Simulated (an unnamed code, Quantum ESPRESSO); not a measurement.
# Thickness dependence of honeycomb GaP, part 2 of 7

What does each added layer of honeycomb GaP bring in screening, and what does it do to the gap?

Quantum ESPRESSO 7.5; plane-wave DFT, LDA, GBRV ultrasoft pseudopotentials; geometry by the unnamed code with PAW datasets.

So far: Set-up; Geometry from the unnamed code, 1 layer.

**3. Ground state, 1 layer: no field**

The zero-field run is the reference. tefield and dipfield are on already, so that all runs share k-points and boundary.

Level of this step: plane-wave DFT, LDA, GBRV ultrasoft pseudopotentials (Quantum ESPRESSO 7.5).

Contents of n1.f0.in:

```
&control
  prefix = 'n1.f0'
  outdir = './out'
  pseudo_dir = './pseudo'
  calculation = 'scf'
  tprnfor = .true.
  tefield = .true.
  dipfield = .true.
/
&system
  ibrav = 0
  nat = 2
  ntyp = 2
  ecutwfc = 40
  ecutrho = 200
  occupations = 'smearing'
  smearing = 'fd'
  degauss = 0.004
  edir = 3
  emaxpos = 0.97
  eopreg = 0.04
  eamp = 0.0
  nbnd = 16
/
&electrons
  conv_thr = 1e-09
  mixing_beta = 0.4
  electron_maxstep = 120
  mixing_mode = 'plain'
/
ATOMIC_SPECIES
  P   30.9738  p_lda_v1.5.uspp.F.UPF
  Ga  69.7230  ga_lda_v1.4.uspp.F.UPF
CELL_PARAMETERS angstrom
  3.89643134619042 0.00000000000000 -0.00000000000000
  -1.94821567309521 3.37440852990290 -0.00000000000000
  -0.00000000000000 -0.00000000000000 17.40000000000000
ATOMIC_POSITIONS crystal
  P   0.666666666667 0.333333333333 0.488906802612
  Ga  0.333333333333 0.666666666667 0.511093197388
K_POINTS automatic
  6 6 1 0 0 0
```

The run is started by

```console
$ OMP_NUM_THREADS=1 mpirun -n 2 pw.x -nk 2 -in n1.f0.in > n1.f0.out
```

What it wrote:

```text
Program PWSCF v.7.5 starts
[citation notice left out]

     Parallel version (MPI & OpenMP), running on       2 processor cores
     Number of MPI processes:                 2
     Threads/MPI process:                     1

     MPI processes distributed on     1 nodes
[...]
Current dimensions of program PWSCF are:
     Max number of different atomic species (ntypx) = 10
     Max number of k-points (npk) =  40000
     Max angular momentum in pseudopotentials (lmaxx) =  4
     Presently no symmetry can be used with electric field

     K-points division:     npool     =       2
     Subspace diagonalization in iterative solution of the eigenvalue problem:
     a serial algorithm will be used

     G-vector sticks info
     --------------------
     sticks:   dense  smooth     PW     G-vecs:    dense   smooth      PW
     Sum         745     595    199                73829    52723    9753

     Using Slab Decomposition

     bravais-lattice index     =            0
     lattice parameter (alat)  =       7.3632  a.u.
     unit-cell volume          =    1543.8693 (a.u.)^3
     number of atoms/cell      =            2
     number of atomic types    =            2
     number of electrons       =        24.00
     number of Kohn-Sham states=           16
     kinetic-energy cutoff     =      40.0000  Ry
     charge density cutoff     =     200.0000  Ry
     scf convergence threshold =      1.0E-09
     mixing beta               =       0.4000
     number of iterations used =            8  plain     mixing
     Exchange-correlation=  SLA  PZ   NOGX NOGC
                           (   1   1   0   0   0   0   0)

     celldm(1)=   7.363188  celldm(2)=   0.000000  celldm(3)=   0.000000
     celldm(4)=   0.000000  celldm(5)=   0.000000  celldm(6)=   0.000000

     crystal axes: (cart. coord. in units of alat)
               a(1) = (   1.000000   0.000000  -0.000000 )
               a(2) = (  -0.500000   0.866025  -0.000000 )
               a(3) = (  -0.000000  -0.000000   4.465625 )

     reciprocal axes: (cart. coord. in units 2 pi/alat)
               b(1) = (  1.000000  0.577350  0.000000 )
               b(2) = (  0.000000  1.154701  0.000000 )
               b(3) = (  0.000000  0.000000  0.223933 )

     PseudoPot. # 1 for P  read from file:
     ./pseudo/p_lda_v1.5.uspp.F.UPF
     Pseudo is Ultrasoft + core correction, Zval =  5.0
     Generated by new atomic code, or converted to UPF format
     Using radial grid of  903 points,  6 beta functions with:
                l(1) =   0
                l(2) =   0
                l(3) =   1
                l(4) =   1
                l(5) =   2
                l(6) =   2
     Q(r) pseudized with  8 coefficients,  rinner =    1.300   1.300   1.300
                                                       1.300   1.300

     PseudoPot. # 2 for Ga read from file:
     ./pseudo/ga_lda_v1.4.uspp.F.UPF
     Pseudo is Ultrasoft + core correction, Zval = 19.0
     Generated by new atomic code, or converted to UPF format
     Using radial grid of  871 points,  6 beta functions with:
                l(1) =   0
                l(2) =   0
                l(3) =   1
                l(4) =   1
                l(5) =   2
                l(6) =   2
     Q(r) pseudized with  8 coefficients,  rinner =    1.250   1.250   1.250
                                                       1.250   1.250

     atomic species   valence    mass     pseudopotential
     P                 5.00    30.97380     P ( 1.00)
     Ga               19.00    69.72300     Ga( 1.00)

     No symmetry found

   Cartesian axes

     site n.     atom                  positions (alat units)
         1        P      tau(   1) = (   0.5000000   0.2886751   2.1832743  )
         2        Ga     tau(   2) = (  -0.0000000   0.5773503   2.2823504  )

     number of k points=    20  Fermi-Dirac smearing, width (Ry)=  0.0040
                       cart. coord. in units 2pi/alat
        k(    1) = (   0.0000000   0.0000000   0.0000000), wk =   0.0555556
        k(    2) = (   0.0000000   0.1924501   0.0000000), wk =   0.1111111
        k(    3) = (   0.0000000   0.3849002   0.0000000), wk =   0.1111111
        k(    4) = (   0.0000000  -0.5773503   0.0000000), wk =   0.0555556
        k(    5) = (   0.1666667   0.0962250   0.0000000), wk =   0.1111111
        k(    6) = (   0.1666667   0.2886751   0.0000000), wk =   0.1111111
        k(    7) = (   0.1666667   0.4811252   0.0000000), wk =   0.1111111
        k(    8) = (   0.1666667  -0.4811252   0.0000000), wk =   0.1111111
        k(    9) = (   0.1666667  -0.2886751   0.0000000), wk =   0.1111111
        k(   10) = (   0.1666667  -0.0962250   0.0000000), wk =   0.1111111
[...]
k(   20) = (  -0.5000000  -0.8660254   0.0000000), wk =   0.0555556

     Dense  grid:    73829 G-vectors     FFT dimensions: (  36,  36, 150)

     Smooth grid:    52723 G-vectors     FFT dimensions: (  30,  30, 135)

     Initial potential from superposition of free atoms

     starting charge      22.9999, renormalised to      24.0000

     negative rho (up, down):  2.480E-03 0.000E+00

     Adding external electric field

     Computed dipole along edir(3) :
        Dipole                0.1585 Ry au,          0.4029 Debye
        Dipole field          0.0013 Ry au,

        Potential amp.       -0.0814 Ry
        Total length         31.5660 bohr

     Starting wfcs are   16 randomized atomic wfcs

     Self-consistent Calculation

     iteration #  1     ecut=    40.00 Ry     beta= 0.40
     Davidson diagonalization with overlap
     ethr =  1.00E-02,  avg # of iterations =  8.4

     negative rho (up, down):  9.499E-04 0.000E+00

     Adding external electric field

     Computed dipole along edir(3) :
        Dipole                0.3073 Ry au,          0.7811 Debye
        Dipole field          0.0025 Ry au,

        Potential amp.       -0.1579 Ry
        Total length         31.5660 bohr

     total energy              =    -427.46802791 Ry
     estimated scf accuracy    <       7.38540285 Ry

     iteration #  2     ecut=    40.00 Ry     beta= 0.40
[...]
negative rho (up, down):  7.422E-04 0.000E+00

[...]
Dipole               -0.1089 Ry au,         -0.2768 Debye
[...]
total energy              =    -430.39429311 Ry
     estimated scf accuracy    <       1.17278972 Ry

     iteration #  3     ecut=    40.00 Ry     beta= 0.40
[...]
negative rho (up, down):  5.638E-04 0.000E+00

[...]
Dipole                0.0853 Ry au,          0.2168 Debye
[...]
total energy              =    -430.50950890 Ry
     estimated scf accuracy    <       0.13690266 Ry

     iteration #  4     ecut=    40.00 Ry     beta= 0.40
[...]
negative rho (up, down):  5.263E-04 0.000E+00

[...]
Dipole                0.1165 Ry au,          0.2960 Debye
[...]
total energy              =    -430.49600514 Ry
     estimated scf accuracy    <       0.03831935 Ry

     iteration #  5     ecut=    40.00 Ry     beta= 0.40
[...]
negative rho (up, down):  4.820E-04 0.000E+00

[...]
Dipole                0.0971 Ry au,          0.2469 Debye
[...]
total energy              =    -430.50681952 Ry
     estimated scf accuracy    <       0.00124579 Ry

     iteration #  6     ecut=    40.00 Ry     beta= 0.40
[...]
negative rho (up, down):  4.428E-04 0.000E+00

[...]
Dipole                0.0972 Ry au,          0.2470 Debye
[...]
total energy              =    -430.50624415 Ry
     estimated scf accuracy    <       0.00126004 Ry

     iteration #  7     ecut=    40.00 Ry     beta= 0.40
[...]
negative rho (up, down):  4.169E-04 0.000E+00

[...]
Dipole                0.0961 Ry au,          0.2444 Debye
[...]
total energy              =    -430.50663092 Ry
     estimated scf accuracy    <       0.00004835 Ry

     iteration #  8     ecut=    40.00 Ry     beta= 0.40
[...]
negative rho (up, down):  4.010E-04 0.000E+00

[...]
Dipole                0.0967 Ry au,          0.2458 Debye
[...]
total energy              =    -430.50665439 Ry
     estimated scf accuracy    <       0.00000177 Ry

     iteration #  9     ecut=    40.00 Ry     beta= 0.40
[...]
negative rho (up, down):  3.906E-04 0.000E+00

[...]
Dipole                0.0964 Ry au,          0.2451 Debye
[...]
total energy              =    -430.50665547 Ry
     estimated scf accuracy    <       0.00000038 Ry

     iteration # 10     ecut=    40.00 Ry     beta= 0.40
[...]
negative rho (up, down):  3.842E-04 0.000E+00

[...]
Dipole                0.0966 Ry au,          0.2456 Debye
[...]
total energy              =    -430.50665560 Ry
     estimated scf accuracy    <       0.00000033 Ry

     iteration # 11     ecut=    40.00 Ry     beta= 0.40
[...]
negative rho (up, down):  3.802E-04 0.000E+00

[...]
Dipole                0.0966 Ry au,          0.2456 Debye
[...]
total energy              =    -430.50665566 Ry
     estimated scf accuracy    <          5.4E-09 Ry

     iteration # 12     ecut=    40.00 Ry     beta= 0.40
[...]
negative rho (up, down):  3.742E-04 0.000E+00

[...]
Dipole                0.0966 Ry au,          0.2456 Debye
[...]
End of self-consistent calculation

          k = 0.0000 0.0000 0.0000 (  6637 PWs)   bands (ev):

   -97.0002 -96.9059 -96.9059 -17.9085 -17.8287 -17.8287 -17.7437 -17.7437
   -14.3624  -5.6459  -3.8172  -3.8172  -1.8719   0.4956   1.4163   1.4163

          k = 0.0000 0.1925 0.0000 (  6611 PWs)   bands (ev):

   -97.0001 -96.9058 -96.9058 -17.9038 -17.8259 -17.8170 -17.7481 -17.7429
   -14.0797  -6.0669  -5.1221  -4.2893  -0.6600   0.6334   1.6739   2.3414

          k = 0.0000 0.3849 0.0000 (  6613 PWs)   bands (ev):

   -97.0002 -96.9058 -96.9057 -17.9080 -17.8101 -17.7960 -17.7561 -17.7385
   -13.3018  -8.3668  -4.9878  -4.4256  -0.9965  -0.0087   2.3340   3.4272

          k = 0.0000-0.5774 0.0000 (  6576 PWs)   bands (ev):

   -97.0002 -96.9058 -96.9055 -17.9140 -17.8004 -17.7877 -17.7590 -17.7340
   -12.6499  -9.5907  -5.2693  -3.7627  -1.4003  -0.8209   3.4668   4.1024

          k = 0.1667 0.0962 0.0000 (  6611 PWs)   bands (ev):

   -97.0001 -96.9058 -96.9058 -17.9038 -17.8259 -17.8170 -17.7481 -17.7429
   -14.0797  -6.0669  -5.1221  -4.2893  -0.6600   0.6334   1.6739   2.3416

          k = 0.1667 0.2887 0.0000 (  6615 PWs)   bands (ev):

   -97.0002 -96.9058 -96.9058 -17.9014 -17.8211 -17.7988 -17.7536 -17.7411
   -13.5411  -7.6408  -5.3158  -4.6484  -0.0001   0.9640   1.4748   2.3961

[...]
the Fermi energy is    -2.5777 ev

!    total energy              =    -430.50665567 Ry
     estimated scf accuracy    <          5.4E-10 Ry
     smearing contrib. (-TS)   =      -0.00000001 Ry
     internal energy E=F+TS    =    -430.50665565 Ry

     The total energy is F=E-TS. E is the sum of the following terms:
     one-electron contribution =   -1069.80628579 Ry
     hartree contribution      =     533.57735919 Ry
     xc contribution           =     -53.53932094 Ry
     ewald contribution        =     159.26151587 Ry
     electric field correction =       0.00007602 Ry

     convergence has been achieved in  12 iterations

     negative rho (up, down):  3.742E-04 0.000E+00

     Forces acting on atoms (cartesian axes, Ry/au):

     atom    1 type  1   force =    -0.00000184   -0.00000074    0.00515468
     atom    2 type  2   force =     0.00000184    0.00000074   -0.00515468

     Total force =     0.007290     Total SCF correction =     0.000006

[...]
=------------------------------------------------------------------------------=
   JOB DONE.
=------------------------------------------------------------------------------=
[key lines of the parts left out:]
Dipole field          0.0008 Ry au,
```

Hardware: 2 MPI ranks of Arm Neoverse V1, shared host.

This step gave:

| Item | Value |
| --- | --- |
| free energy | -5857.3414 eV |
| Fermi energy | -2.578 eV |
| dipole along the normal | 0.05113 e·Å |
| valence top, on the run's zero | -3.321 eV |
| conduction bottom, on the run's zero | -1.872 eV |
| gap by band count | 1.449 eV |

The run needed 12 iterations to bring the estimated error under 1e-09 Ry; the largest force on any atom, held or free, is 0.13 eV/Å.

**4. Potential by pp.x, 1 layer**

plot_num = 11 writes the bare and Hartree potential. It leaves out exchange and correlation, which fade slowly, so it flattens close to the surface.

Contents of n1.f0.pot.in:

```
&inputpp
  prefix = 'n1.f0'
  outdir = './out'
  filplot = 'n1.f0.pot.dat'
  plot_num = 11
/
```

The run is started by

```console
$ OMP_NUM_THREADS=1 mpirun -n 2 pp.x -in n1.f0.pot.in > n1.f0.pot.out
```

What it wrote:

```text
[banner, memory and clock lines left out]
Program POST-PROC v.7.5 starts

          URL

     ./out/n1.f0.save/

     IMPORTANT: XC functional enforced from input :
     Exchange-correlation= PZ
                           (   1   1   0   0   0   0   0)
     Any further DFT definition will be discarded
     Please, verify this is what you really want

     negative rho (up, down):  3.742E-04 0.000E+00

     Adding external electric field

     Computed dipole along edir(3) :
        Dipole                0.0966 Ry au,          0.2456 Debye
        Dipole field          0.0008 Ry au,

        Potential amp.       -0.0497 Ry
        Total length         31.5660 bohr

     Calling punch_plot, plot_num =  11

     Adding external electric field

     Computed dipole along edir(3) :
        Dipole                0.0966 Ry au,          0.2456 Debye
        Dipole field          0.0008 Ry au,

        Potential amp.       -0.0497 Ry
        Total length         31.5660 bohr

     Writing data to file  n1.f0.pot.dat
     Message from routine chdens:
     namelist plot not found or invalid, exiting
```

Numbers from this step:

| Property | Result |
| --- | --- |
| slope of the potential above | 4.42e-5 eV/Å |
| upper vacuum line continued to the top atoms, over the valence top | 5.214 eV |
| slope of the potential below | -2.77e-5 eV/Å |
| lower vacuum line continued to the bottom atoms, over the valence top | 5.918 eV |
| vacuum level at the upper face over the valence top of the mesh | 5.214 eV |
| vacuum level at the lower face over the valence top of the mesh | 5.918 eV |

Electrostatic potential energy of an electron, with the sawtooth; zero at the highest filled level of the SCF mesh. The potential energy, planar mean by z:

```csv
z (Å),"potential energy, planar mean (eV)"
0,5.74
1,5.92
2,5.92
3,5.92
4,5.92
5,5.92
6,5.88
7,5.27
8,-3.65
9,-11.6
10,3.39
11,5.09
12,5.21
13,5.21
14,5.21
15,5.21
16,5.21
17,5.34
```

**5. Self-consistent run, 1 layer: field 0.1 V/Å**

eamp is the field in Hartree atomic units (1 a.u. = 51.42 V/Å). With dipfield on, it is the field in the vacuum beside an isolated sheet. The run starts from the density of the one before.

n1.f1.in is the input of step 3 with these lines changed:

```diff
@@ -1,3 +1,3 @@
 &control
-  prefix = 'n1.f0'
+  prefix = 'n1.f1'
   outdir = './out'
@@ -21,3 +21,3 @@
   eopreg = 0.04
-  eamp = 0.0
+  eamp = 0.00194469
   nbnd = 16
@@ -29,2 +29,3 @@
   mixing_mode = 'plain'
+  startingpot = 'file'
 /
```

The run is started by

```console
$ cp -r out/n1.f0.save out/n1.f1.save
$ OMP_NUM_THREADS=1 mpirun -n 2 pw.x -nk 2 -in n1.f1.in > n1.f1.out
```

What it wrote:

```text
[banner, memory and clock lines left out]
Program PWSCF v.7.5 starts
[...]
number of electrons       =        24.00
     number of Kohn-Sham states=           16
     kinetic-energy cutoff     =      40.0000  Ry
     charge density cutoff     =     200.0000  Ry
[...]
number of k points=    20  Fermi-Dirac smearing, width (Ry)=  0.0040
[...]
Dense  grid:    73829 G-vectors     FFT dimensions: (  36,  36, 150)
[...]
The initial density is read from file :
[...]
negative rho (up, down):  3.742E-04 0.000E+00
[...]
Starting wfcs are   16 randomized atomic wfcs
[...]
negative rho (up, down):  3.740E-04 0.000E+00
[...]
estimated scf accuracy    <       0.00113966 Ry
[...]
negative rho (up, down):  3.741E-04 0.000E+00
[...]
estimated scf accuracy    <       0.00069580 Ry
[...]
negative rho (up, down):  3.743E-04 0.000E+00
[...]
estimated scf accuracy    <       0.00000315 Ry
[...]
negative rho (up, down):  3.745E-04 0.000E+00
[...]
estimated scf accuracy    <       0.00000061 Ry
[...]
negative rho (up, down):  3.746E-04 0.000E+00
[...]
estimated scf accuracy    <       0.00000002 Ry
[...]
negative rho (up, down):  3.746E-04 0.000E+00
[...]
estimated scf accuracy    <          2.3E-09 Ry
[...]
negative rho (up, down):  3.746E-04 0.000E+00
[...]
Computed dipole along edir(3) :
        Dipole                0.1383 Ry au,          0.3516 Debye
        Dipole field          0.0011 Ry au,
        E field amplitude [Ha a.u.]:  1.9447E-03
        Potential amp.        0.0517 Ry
        Total length         31.5660 bohr
[...]
the Fermi energy is    -2.5635 ev
!    total energy              =    -430.50711251 Ry
     estimated scf accuracy    <          3.6E-10 Ry
     smearing contrib. (-TS)   =      -0.00000001 Ry
     internal energy E=F+TS    =    -430.50711249 Ry
[...]
one-electron contribution =   -1069.79241011 Ry
     hartree contribution      =     533.56387120 Ry
     xc contribution           =     -53.53970720 Ry
     ewald contribution        =     159.26151587 Ry
     electric field correction =      -0.00038225 Ry
     convergence has been achieved in   7 iterations
     negative rho (up, down):  3.746E-04 0.000E+00
[...]
Total force =     0.006564     Total SCF correction =     0.000146
[...]
```

Numbers from this step:

* free energy: -5857.3477 eV
* Fermi energy: -2.563 eV
* dipole along the normal: 0.07320 e·Å
* valence top, on the run's zero: -3.307 eV
* conduction bottom, on the run's zero: -1.858 eV
* gap by band count: 1.450 eV

**6. Electrostatic potential, 1 layer**

Contents of n1.f1.pot.in:

```
&inputpp
  prefix = 'n1.f1'
  outdir = './out'
  filplot = 'n1.f1.pot.dat'
  plot_num = 11
/
```

The run is started by

```console
$ OMP_NUM_THREADS=1 mpirun -n 2 pp.x -in n1.f1.pot.in > n1.f1.pot.out
```

Numbers from this step:

| Quantity | Value |
| --- | --- |
| slope of the potential above | 0.1000 eV/Å |
| upper vacuum line continued to the top atoms, over the valence top | 5.081 eV |
| slope of the potential below | 0.09997 eV/Å |
| lower vacuum line continued to the bottom atoms, over the valence top | 6.050 eV |

The slope in the vacuum is 0.100 eV/Å for an applied 0.10 V/Å, as it should be.

(Part 2 of 7 ends here.)

[Logs are printed without paths, hosts, clocks, repeated set-up lines and the standing remarks that a program may print on its own settings, such as how far it seeks lower states.]

[Hosts, paths, dates, database ids (printed as entryN), source tags and the programs' standing remarks are cut or masked in the printed files.]

[Maps of the electrostatic potential energy from the unnamed code leave out the sawtooth potential of an applied field or a dipole correction, so their vacuum need not be flat; planar profiles and work functions include it.]
